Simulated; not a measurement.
## PtSeS (1T monolayer): converging the G0W0 gap

How do accuracy and time trade against each other in G0W0 on PtSeS (1T monolayer)?

Method: G0W0 on LDA, plane waves, PAW; PAW set soft_1.

**1. The starting structure**

The cell holds 3 atoms: 1 Pt, 1 S and 1 Se. Its edges and angles: a = 3.593 Å, b = 3.593 Å, c = 28.200 Å, α = 90.0°, β = 90.0°, γ = 120.0°. Vacuum lies along c.

Coordinates:

```cif
data_structure
_symmetry_space_group_name_H-M 'P 1'
_symmetry_Int_Tables_number 1
_cell_length_a 3.5928
_cell_length_b 3.5928
_cell_length_c 28.2000
_cell_angle_alpha 90.000
_cell_angle_beta 90.000
_cell_angle_gamma 120.000
_cell_volume 315.24
loop_
_atom_site_label
_atom_site_type_symbol
_atom_site_fract_x
_atom_site_fract_y
_atom_site_fract_z
_atom_site_occupancy
Pt1 Pt 0.00000 0.00000 0.50237 1
S2 S 0.33333 0.66667 0.54440 1
Se3 Se 0.66667 0.33333 0.45560 1
```

The structure was relaxed with LDA. The runs that relaxed it are not among those shown. Spin-orbit coupling is left out unless a step names it. The Coulomb interaction is cut off across the vacuum.

**2. 154 empty bands, screening to 36 eV**

Now the one-shot GW correction: screening in the RPA, then the self-energy of the levels asked for. This step takes PAW set soft_1 files.

input.yaml reads:

```yaml
crystal:
  lattice:
    - [3.5927882683, 0.0, 0.0]
    - [-1.7963941341, 3.1114459108, 0.0]
    - [0.0, 0.0, 28.2]
  atoms:
    - { symbol: Pt, position: [0.0, 0.0, 0.5023654273] }
    - { symbol: S, position: [0.3333333333, 0.6666666667, 0.5443988322] }
    - { symbol: Se, position: [0.6666666667, 0.3333333333, 0.4556011678] }
  periodic: [true, true, false]
kpoints:
  mp_grid: { grid: [6, 6, 1] }
hamiltonian:
  xc: lda
  pseudopotentials: { kind: paw, paw: { folder: soft_1 }, xc_functional: pbe }
scf:
  occupations: { method: fixed }
gw:
  n_empty_bands: 154
  ecut_chi: 36
  qp_bands: [v2, c2]
  qp_kpoints: band_edges
  screening: { model: contour_deformation }
```

Command:

```bash
dft run input.yaml --threads 4 --pin off --max-ram 17510MiB --backend cpu --events-out ev --progress --plain --runs-dir out
```

Numbers of over 12 decimals in the logs are rounded to 6 here.

Output:

```text
Engine: dft, aarch64-unknown-linux-gnu
Pseudopotentials: kind: paw
Pseudopotential: Pt, paw, valence charge 18, recommended cutoff 420 eV (normal), soft_1/Pt.paw
Pseudopotential: S, paw, valence charge 6, recommended cutoff 420 eV (normal), soft_1/S.paw
Pseudopotential: Se, paw, valence charge 16, recommended cutoff 420 eV (normal), soft_1/Se.paw
Functional definition: SPW92
  exchange = slater_x
  correlation = pw_c
Crystal: 3 atoms, lattice volume = 315.241 Å³
Basis set: ecut = 420 eV, 6059 PW (Γ)
Bands: 24, of which v1, the nominal top of the filled ones, is band 20 counted from 1 (19 counted from 0)
Symmetry: 6 space group operations
Space group: P3m1 (ITA 156), of the structure as read, at distance tolerance 6.8e-5 Å
k-points: 7 of 36 (time reversal used)
Non-local potential: Pt, projectors of the file, l = 0: 3, l = 1: 2, l = 2: 2, l = 3: 1
Non-local potential: S, projectors of the file, l = 0: 2, l = 1: 2, l = 2: 1
Non-local potential: Se, projectors of the file, l = 0: 2, l = 1: 2, l = 2: 3, l = 3: 1
PAW form: soft (Blöchl's): semilocal exchange-correlation on the pseudo side does not see the compensation charge
PAW frozen core: Pt, regenerated for the run's functional, and the local potential with it (the file was generated under x = pbe(κ = 0.804, μ = 0.219515), c = pbe(β = 0.066725))
PAW frozen core: S, regenerated for the run's functional, and the local potential with it (the file was generated under x = pbe(κ = 0.804, μ = 0.219515), c = pbe(β = 0.066725))
PAW frozen core: Se, regenerated for the run's functional, and the local potential with it (the file was generated under x = pbe(κ = 0.804, μ = 0.219515), c = pbe(β = 0.066725))
PAW one-centre angular grid: Pt, 590 points (default); XC on 64 Gauss nodes
PAW one-centre angular grid: S, 110 points (default); XC on 64 Gauss nodes
PAW one-centre angular grid: Se, 590 points (default); XC on 64 Gauss nodes
Initial density: superposition of atomic densities (neutral atoms: chi_scale 0, normalization atom)
Initial wavefunctions: pseudopotential atomic-orbital guess
Functional: x = slater, c = lda
SCF iter   1: F=—  HF=-18501.231191 eV  |F-HF|=—  |Δ(HF+E_count)|=         —  Δρ=3.90e-2  dr2=5.57e0  ethr=3.10e-3  ⟨swp⟩=6.9  Hψ=891  notcnv=0  defer=13
preconditioner: auto → none  [insulator: Δε(μ)=1.933 eV  Ē_g=9.234 eV  n_scr=16 (ndim 8)  ℏωp=9.8 eV  f_vac=0.777  ε∞_Penn≈2.1]
SCF iter   2: F=—  HF=-18502.238400 eV  |F-HF|=—  |Δ(HF+E_count)|=    1.01e0  Δρ=3.98e-2  dr2=1.34e1  ethr=3.10e-3  ⟨swp⟩=5.1  Hψ=570  notcnv=0  defer=13  recentre
SCF iter   3: F=—  HF=-18500.426164 eV  |F-HF|=—  |Δ(HF+E_count)|=    1.81e0  Δρ=1.51e-2  dr2=3.33e0  ethr=3.10e-3  ⟨swp⟩=5.9  Hψ=548  notcnv=0  defer=14
SCF iter   4: F=—  HF=-18500.104859 eV  |F-HF|=—  |Δ(HF+E_count)|=   3.21e-1  Δρ=1.07e-2  dr2=1.28e-1  ethr=3.10e-3  ⟨swp⟩=4.0  Hψ=342  notcnv=0  defer=14
SCF iter   5: F=—  HF=-18500.091575 eV  |F-HF|=—  |Δ(HF+E_count)|=   1.33e-2  Δρ=3.10e-3  dr2=1.98e-1  ethr=3.21e-4  ⟨swp⟩=3.4  Hψ=341  notcnv=0  defer=14
SCF iter   6: F=—  HF=-18500.073036 eV  |F-HF|=—  |Δ(HF+E_count)|=   1.85e-2  Δρ=9.35e-4  dr2=2.87e-3  ethr=3.21e-4  ⟨swp⟩=3.6  Hψ=244  notcnv=0  defer=14
SCF iter   7: F=—  HF=-18500.074303 eV  |F-HF|=—  |Δ(HF+E_count)|=   1.27e-3  Δρ=3.83e-4  dr2=9.12e-4  ethr=7.18e-6  ⟨swp⟩=3.4  Hψ=414  notcnv=0  defer=14
SCF iter   8: F=—  HF=-18500.074119 eV  |F-HF|=—  |Δ(HF+E_count)|=   1.84e-4  Δρ=1.11e-4  dr2=6.70e-5  ethr=2.28e-6  ⟨swp⟩=3.4  Hψ=368  notcnv=0  defer=14
SCF iter   9: F=—  HF=-18500.074106 eV  |F-HF|=—  |Δ(HF+E_count)|=   1.33e-5  Δρ=4.78e-5  dr2=2.33e-5  ethr=1.67e-7  ⟨swp⟩=3.3  Hψ=332  notcnv=0  defer=14
SCF iter  10: F=—  HF=-18500.074102 eV  |F-HF|=—  |Δ(HF+E_count)|=   3.57e-6  Δρ=2.01e-5  dr2=1.73e-6  ethr=5.81e-8  ⟨swp⟩=2.0  Hψ=227  notcnv=0  defer=14
SCF iter  11: F=—  HF=-18500.074102 eV  |F-HF|=—  |Δ(HF+E_count)|=   1.56e-7  Δρ=1.10e-5  dr2=6.95e-7  ethr=4.33e-9  ⟨swp⟩=3.1  Hψ=377  notcnv=0  defer=14
SCF iter  12: F=-18500.074102 eV  HF=-18500.074102 eV  |F-HF|=4.39e-8  |Δ(HF+E_count)|=   1.29e-7  Δρ=2.83e-6  dr2=5.72e-8  ethr=2.50e-10  ⟨swp⟩=15.0  Hψ=1145  notcnv=0
SCF 1 converged in 12 iterations: F = -18500.074102 eV  dr2 = 5.72e-8
  greatest PAW one-centre occupation: 1.000 electrons in one spin orbital (limit 2), on the Se atom at site 2 (counted from 0), in its partial waves of l = 2
NSCF: frozen V_eff on 7 k-points
G₀W₀ screening: q 1/7
[... further progress lines ...]
SCF converged after 12 iterations
Free energy (F): -18500.074102 eV
Harris-Foulkes:  -18500.074102 eV  (|F-HF|=4.39e-8)
Internal energy: -18500.074102 eV  (E = F + TS)
E sigma→0 (E₀):  -18500.074102 eV
Fermi energy:    -6.178179 eV
--- Per-component energies (eV) ---
  E_band       = -1345.795340
  E_kinetic    = 814.206906
  E_local      = -81017.811373  (includes V_loc(G=0)·N_el)
  E_nonlocal   = -103.853429
  E_hartree    = 39967.753266
  E_xc         = -403.950519
  E_vxc        = -444.595467  (∫ρ·V_xc dr)
  E_paw        = -11829.749821  (= ΣΔE_a)
  E_vpaw       = -529.236544  (= ΣTr[D̂ρ^β])
  E_aug_tail   = 0.000731  (compensation charges beyond the density's cutoff)
  E_ewald      = 34070.495671
  E_core_change = 2.834466  (= ΣΔE_core)
  E_smearing   = -0.000000  (= −TS)
  E_closure    = 0.000000  (closes the sum)
  Σ components = -18500.074102   (vs F -18500.074102, Δ=0.00e0)
--- Band table (eV; the first three rows and the last of 7) ---
  k-point 0: bands = [... 16 lower, -7.4077, -6.8216, -6.3282, -6.3282, -2.9521, -2.9521, -1.3524, -0.6139]
  k-point 1: bands = [... 16 lower, -8.1329, -6.6397, -6.3381, -6.1891, -4.3549, -3.3267, -0.6305, 0.1249]
  k-point 2: bands = [... 16 lower, -8.5446, -7.5710, -7.1050, -6.7136, -4.2287, -3.3769, -0.9378, 0.6425]
  k-point 6: bands = [... 16 lower, -9.0210, -8.4812, -7.2374, -6.9503, -4.4941, -3.9772, 0.2953, 2.2314]
--- G₀W₀: contour deformation, 7 samples at zero and on the imaginary axis and 1 off it, 36 q-points, 154 empty bands' worth ---
  eigenvalues of the whole cell's RPA ε∞ on this k-mesh (on a slab, of 1 + 4πα/V) = 1.1582, 4.0795, 4.0795; static W/v taken at q = 0 is 0.465446
  bands read: the sum over 174 bands ends inside a degenerate multiplet in 1 slot, whose members it reads at an even weight; the widest, k=0: bands 174 to 175 (counted from 1) at 1/2 each
  gw.qp_kpoints: band_edges: 6 of 7 stored k-points solved, in 1 pass; an edge of the gap read off the rows below is read off those points alone
    valence top: of the k-points left out ik 3 came nearest to being solved in a further pass, in band 20 (counted from 1, as in the quasiparticle table): it holds the edge there only if its correction is more favourable than any solved in that band by at least 1.323 eV; those differ by 0.149 eV
    conduction bottom: of the k-points left out ik 3 came nearest to being solved in a further pass, in band 21 (counted from 1, as in the quasiparticle table): it holds the edge there only if its correction is more favourable than any solved in that band by at least 0.974 eV; those differ by 0.049 eV
    ik  band        ε_KS         Σx   Σc(E_QP)       V_xc       Z   E_QP_lin       E_QP  E_QP is
     0    19     -6.3282   -18.2004     1.7394   -16.7032  0.7204    -6.0879    -6.0860  root
     0    20     -6.3282   -18.2004     1.7394   -16.7032  0.7204    -6.0879    -6.0860  root
     0    21     -2.9521   -16.9746    -3.0033   -21.0688  0.6813    -1.7881    -1.8611  root
     0    22     -2.9521   -16.9746    -3.0033   -21.0688  0.6813    -1.7881    -1.8611  root
     1    19     -6.3381   -20.1000     2.1281   -18.1977  0.7214    -6.1139    -6.1123  root
     1    20     -6.1891   -21.0853     2.5154   -18.6973  0.7120    -6.0623    -6.0617  root
     1    21     -4.3549   -16.1112    -2.4625   -19.6283  0.7309    -3.2453    -3.3004  root
     1    22     -3.3267   -16.3338    -2.9882   -20.4258  0.7010    -2.1392    -2.2229  root
     2    19     -7.1050   -22.1576     2.8155   -19.5083  0.7101    -6.9399    -6.9388  root
     2    20     -6.7136   -21.1287     2.7276   -18.4944  0.7030    -6.6207    -6.6203  root
     2    21     -4.2287   -16.4061    -2.5699   -20.0376  0.7250    -3.1076    -3.1672  root
     2    22     -3.3769   -16.3047    -3.0659   -20.4752  0.6996    -2.1866    -2.2723  root
     4    19     -6.8747   -24.0036     3.2324   -20.8891  0.7069    -6.7573    -6.7568  root
     4    20     -6.1782   -20.2976     2.3542   -18.0819  0.7146    -6.0403    -6.0396  root
     4    21     -4.3279   -15.2617    -2.6671   -18.9762  0.7273    -3.2245    -3.2804  root
     4    22     -4.1556   -16.1381    -2.7686   -20.0022  0.7240    -2.9934    -3.0601  root
     5    19     -7.6403   -22.2477     3.2783   -19.0471  0.6801    -7.5631    -7.5626  root
     5    20     -6.7399   -22.8890     3.0041   -20.0078  0.7067    -6.6176    -6.6170  root
     5    21     -4.2650   -15.7379    -2.6751   -19.4554  0.7235    -3.1653    -3.2227  root
     5    22     -3.6546   -16.7405    -3.1142   -20.9722  0.7080    -2.4453    -2.5372  root
     6    19     -7.2374   -25.3430     3.6040   -21.8482  0.7028    -7.1287    -7.1282  root
     6    20     -6.9503   -25.3900     3.6566   -21.8340  0.6977    -6.8501    -6.8497  root
     6    21     -4.4941   -15.8100    -2.7420   -19.6067  0.7235    -3.3826    -3.4394  root
     6    22     -3.9772   -15.9484    -2.9616   -20.0107  0.7185    -2.8036    -2.8764  root
```

The job ended after 38 s (4 threads of Arm Neoverse V2, shared host; peak memory 1.4 GiB; 2.4 min of CPU time).

Numbers from this step:

| Quantity | Value |
| --- | --- |
| bands summed | 174 |
| plane waves in the screening matrix | 153 |
| q-points in the mesh | 36 |
| G0W0 gap on the mesh | 2.600 eV |
| k of the valence top | 0.1667, 0.1667, 0 |
| k of the conduction bottom | 0.3333, 0.3333, 0 |
| starting gap on the mesh | 1.684 eV |
| Z at the valence top | 0.7146 |
| Z at the conduction bottom | 0.7235 |
| least direct G0W0 gap on the computed points | 2.759 eV |

The gap on the mesh goes from 1.68 eV to 2.60 eV, a correction of +0.92 eV. Between the two edge states, bare exchange in place of the xc potential would open the gap by 6.01 eV, and correlation takes back 5.10 eV.

**3. 375 empty bands, screening to 65 eV**

Bands and screening cutoff are moved together, since each hides the error of the other.

Changes to input.yaml since step 2:

```diff
@@ -17,5 +17,6 @@
   occupations: { method: fixed }
+  convergence: { dr2_threshold: 1.0e-10 }
 gw:
-  n_empty_bands: 154
-  ecut_chi: 36
+  n_empty_bands: 375
+  ecut_chi: 65.0
   qp_bands: [v2, c2]
```

Output:

```text
[...]
Crystal: 3 atoms, lattice volume = 315.241 Å³
Basis set: ecut = 420 eV, 6059 PW (Γ)
Bands: 24, of which v1, the nominal top of the filled ones, is band 20 counted from 1 (19 counted from 0)
[... 1 set-up line as in the run before ...]
[...]
k-points: 7 of 36 (time reversal used)
[...]
SCF iter   1: F=—  HF=-18501.231191 eV  |F-HF|=—  |Δ(HF+E_count)|=         —  Δρ=3.90e-2  dr2=5.57e0  ethr=3.10e-3  ⟨swp⟩=6.9  Hψ=891  notcnv=0  defer=13
[...]
SCF iter  16: F=-18500.074102 eV  HF=-18500.074102 eV  |F-HF|=1.82e-11  |Δ(HF+E_count)|=  6.55e-11  Δρ=6.06e-8  dr2=1.36e-11  ethr=1.00e-12  ⟨swp⟩=16.1  Hψ=984  notcnv=0
SCF 1 converged in 16 iterations: F = -18500.074102 eV  dr2 = 1.36e-11
[...]
NSCF: frozen V_eff on 7 k-points
G₀W₀ screening: q 1/7
[... further progress lines ...]
SCF converged after 16 iterations
Free energy (F): -18500.074102 eV
[...]
Internal energy: -18500.074102 eV  (E = F + TS)
E sigma→0 (E₀):  -18500.074102 eV
Fermi energy:    -6.178058 eV
[...]
--- Band table (eV; the first three rows and the last of 7) ---
  k-point 0: bands = [... 16 lower, -7.4075, -6.8215, -6.3281, -6.3281, -2.9519, -2.9519, -1.3523, -0.6138]
  k-point 1: bands = [... 16 lower, -8.1328, -6.6395, -6.3379, -6.1890, -4.3548, -3.3265, -0.6303, 0.1249]
  k-point 2: bands = [... 16 lower, -8.5445, -7.5708, -7.1049, -6.7135, -4.2285, -3.3768, -0.9377, 0.6427]
  k-point 6: bands = [... 16 lower, -9.0208, -8.4811, -7.2372, -6.9502, -4.4939, -3.9770, 0.2954, 2.2315]
[...]
0    19     -6.3281   -18.2004     1.4273   -16.7032  0.7149    -6.3981    -6.3979  root
     0    20     -6.3281   -18.2004     1.4273   -16.7032  0.7149    -6.3981    -6.3979  root
     0    21     -2.9519   -16.9745    -3.2471   -21.0688  0.6780    -2.0635    -2.1048  root
     0    22     -2.9519   -16.9745    -3.2471   -21.0688  0.6780    -2.0635    -2.1048  root
     1    19     -6.3379   -20.1000     1.8277   -18.1977  0.7161    -6.4127    -6.4125  root
     1    20     -6.1890   -21.0854     2.2615   -18.6974  0.7062    -6.3162    -6.3156  root
     1    21     -4.3548   -16.1112    -2.6857   -19.6282  0.7260    -3.4940    -3.5234  root
     1    22     -3.3265   -16.3338    -3.2337   -20.4258  0.6960    -2.4216    -2.4682  root
[...]
6    19     -7.2372   -25.3429     3.3671   -21.8482  0.6985    -7.3656    -7.3649  root
     6    20     -6.9502   -25.3900     3.4252   -21.8340  0.6927    -7.0818    -7.0810  root
     6    21     -4.4939   -15.8100    -2.9688   -19.6067  0.7182    -3.6359    -3.6661  root
     6    22     -3.9770   -15.9483    -3.1928   -20.0107  0.7132    -3.0689    -3.1075  root
```

Elapsed: 2.9 min, on 4 threads; peak memory 3.5 GiB; 11 min of CPU time.

This step gave:

* bands summed: 395
* plane waves in the screening matrix: 391
* q-points in the mesh: 36
* G0W0 gap on the mesh: 2.644 eV
* k of the valence top: 0.1667, 0.1667, 0
* k of the conduction bottom: 0.3333, 0.3333, 0
* starting gap on the mesh: 1.684 eV
* Z at the valence top: 0.7090
* Z at the conduction bottom: 0.7182
* least direct G0W0 gap on the computed points: 2.792 eV

Against the run with 6×6×1 mesh, 154 empty bands, screening to 36 eV, PAW set soft_1 files, the gap moves by +0.04 eV.

**4. The runs together**

Times are wall times on 4 threads of Arm Neoverse V2, shared host, good to a factor of about two.

```
 mesh           files            frequency  bands summed  cutoff (eV)  start (eV)  G0W0 (eV)     time  host memory (GiB)
6×6×1  PAW set soft_1  contour deformation           174           36       1.684      2.600     38 s                1.4
6×6×1  PAW set soft_1  contour deformation           395           65       1.684      2.644  2.9 min                3.5
```

The parts of the quasiparticle energy at the two band edges (eV; QP = start + Σx + Σc − Vxc):

```
      run               edge  start      Σx     Σc     Vxc     Z     QP
174 bands        valence top  -6.18  -20.30   2.35  -18.08  0.71  -6.04
174 bands  conduction bottom  -4.49  -15.81  -2.74  -19.61  0.72  -3.44
395 bands        valence top  -6.18  -20.30   2.08  -18.08  0.71  -6.31
395 bands  conduction bottom  -4.49  -15.81  -2.97  -19.61  0.72  -3.67
```

**5. Outcome**

```
174 bands, 36 eV                    : 2.600 eV
395 bands, 65 eV                    : 2.644 eV
estimated limit in bands and cutoff : 2.68 eV
mesh and start                      : 6×6×1, LDA
```

In words: A line in one over the bands through the two rungs gives 2.68 eV, +0.03 eV from the top rung; with two points alone it is an unchecked estimate. The rungs stand 0.08 eV (174 bands) and 0.03 eV (395 bands) from it. From 174 to 395 bands the gap moves by +0.04 eV while the time grows 4.6-fold. Σc changes by −0.27 eV at the valence top and −0.23 eV at the conduction bottom, so the levels themselves move more than the gap between them. The 6×6×1 mesh misses a band edge: over a band path and its finer mesh (run apart) the LDA gap is 1.50 eV, so the G0W0 gap over the zone may lie about 0.18 eV below its value on the mesh. The mesh in the plane is coarse for a sheet; gap and any exciton binding can still move on denser ones. The runs have no spin polarisation. For a closed low-spin shell that is the natural state; where a d or f shell is open it is a constraint, and the gap is then not the crystal's own. With d states at the gap, one-shot GW leans hard on its start. The many-body steps are scalar-relativistic: spin-orbit coupling is not in them.

[Paths, hosts, dates, memory and timing lines, banners, echoed tables and standing remarks are left out of the program output.]

[Logs are printed without paths, hosts, clocks, repeated set-up lines and the standing remarks that a program may print on its own settings, such as how far it seeks lower states.]

[Runs of the session that timed out or met a known fault of the program may be left out.]

[Cells called generated may have been cut or substituted from an entry of the Crystallography Open Database or the Materials Project.]

[Hosts, paths, dates, database ids (printed as entryN), source tags and the programs' standing remarks are cut or masked in the printed files.]
